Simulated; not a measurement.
Computed results, one entry a study.

**Gd3AlB: relaxing a made-up structure**

Symmetry: Pm-3m, No. 221, cubic system. Conventional cell: a = 4.970 Å, b = 4.970 Å, c = 4.970 Å, α = 90.00°, β = 90.00°, γ = 90.00°. Nearest to Gd lie 2 B at 2.49 Å and 8 Gd at 3.51 Å and 4 Al at 3.51 Å. Al has 12 Gd at 3.51 Å nearest. Nearest to B lie 6 Gd at 2.49 Å. Farther neighbours are not listed.

```
method               : DFT, PBEsol, plane-wave PAW, default files, scalar-relativistic, ferromagnetic start, cell and ions relaxed at zero pressure (and 1 further level or step)
program              : unnamed code
settings of one run  : cutoff 420 eV, 6×6×6 k-mesh, Fermi-Dirac occupations, smearing width 0.05 eV, collinear spin, starting moments 7 7 7 0 0 μB
cost                 : 2 runs, 26 s in all on 4 threads of Intel Xeon Platinum 8488C (Sapphire Rapids), shared host (the runs of this entry)
notes                : The run is spin-polarised, with a total moment of 21.71 μB a cell (absolute 21.85). The f shell may be open and has no Hubbard U, so its place in energy and the volume are uncertain. Bands cross the Fermi level, so it is a metal or semimetal at this level. Spin-orbit coupling is left out, which can matter for elements this heavy.
space group, relaxed : Pm-3m
conventional cell    : a = 4.970, b = 4.970, c = 4.970 Å; α = 90.0°, β = 90.0°, γ = 90.0°
volume per atom      : 24.55 Å³ (guess 23.27)
total moment         : 21.71 μB in the cell of 5 atoms
```

Gd3AlB relaxes to Pm-3m with a = 4.970, b = 4.970 and c = 4.970 Å. The guessed volume was 5 % too small.

[Logs are printed without paths, hosts, clocks, repeated set-up lines and the standing remarks that a program may print on its own settings, such as how far it seeks lower states.]

[Hosts, paths, dates, database ids (printed as entryN), source tags and the programs' standing remarks are cut or masked in the printed files.]
